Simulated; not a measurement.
## PtSe2 monolayer (2H): optical mode 4 A1' against strain, fitted and tested on a withheld row

System: PtSe2 monolayer (2H), 1 Pt and 2 Se in the cell. From the study “PtSe2 monolayer (2H): modes against biaxial strain in the plane of the sheet”.

Method: DFT PBE, scalar-relativistic, plane waves, PAW; PAW set soft_1. Settings shared by all rows: cutoff 420 eV. These are harmonic frequencies at zero temperature: anharmonic shifts, linewidths and thermal expansion are left out. Spin-orbit coupling is left out, which can matter for the heavy elements here. The starting cell was built on a prototype and not taken from a measurement. Only the zone centre was solved, so an instability at another wavevector cannot show here.

Optical modes are counted from below at rest and tracked from member to member by their patterns, and modes that stay within 0.3 cm⁻¹ of each other stand once; labels, where given, are those at rest; the cell is clamped and the atoms are relaxed; all runs use 15×15×1 k points and Methfessel-Paxton smearing of 0.2 eV.

Computed values, one withheld:

```csv
strain (%),optical mode 4 A1' (cm⁻¹)
-3,194.94
-2,194.55
-1,?
0,192.04
1,190.38
2,188.53
3,186.61
4,184.95
5,184.44
```

Q: Fit the rows given and predict the optical mode 4 A1' at strain = -1 %.

**Law.** A mode that keeps its pattern shifts smoothly with strain, linearly at first; a cubic holds the slope and its change. In symbols, ω = c0 + c1 x + c2 x² + c3 x³, x in %, with optical mode 4 A1' in cm⁻¹.

**Fit.** Least squares on 8 rows gives c0 = 192.119, c1 = -1.7053, c2 = -0.15232 and c3 = 0.036302.

```csv
strain (%),computed,fit,computed − fit
-3,194.94,194.884,0.056
-2,194.55,194.630,-0.080
0,192.04,192.119,-0.079
1,190.38,190.298,0.082
2,188.53,188.390,0.140
3,186.61,186.612,-0.002
4,184.95,185.184,-0.234
5,184.44,184.322,0.118
```

At zero strain the mode shifts by -1.71 cm⁻¹, or -0.888 %, for each percent of strain.

**Prediction.** At strain = -1 % the law predicts 193.636 cm⁻¹. The computed value is 193.46 cm⁻¹, 0.176 below the prediction (0.1 % of it). The row lies between fitted rows, so this is an interpolation. The miss is 1.5 times the rms residual of the fit, 0.118.

Wall times in the study that this comes from, which may hold more runs than are used here (PBE, PtSe2, 3 atoms, cutoff 420 eV), all on 4 threads of Arm Neoverse V1, shared host:

| run | k-mesh | runs | wall time |
| --- | --- | --- | --- |
| cell relaxation | 6×6×1 | 1 | 11 s |
| cell relaxation | 15×15×1 | 2 | 42 to 45 s each |
| DFPT phonons | 15×15×1 | 9 | 2.5 to 3.8 min each |
| relaxation of atoms | 15×15×1 | 8 | 31 to 39 s each |

[Logs are printed without paths, hosts, clocks, repeated set-up lines and the standing remarks that a program may print on its own settings, such as how far it seeks lower states.]

[Hosts, paths, dates, database ids (printed as entryN), source tags and the programs' standing remarks are cut or masked in the printed files.]
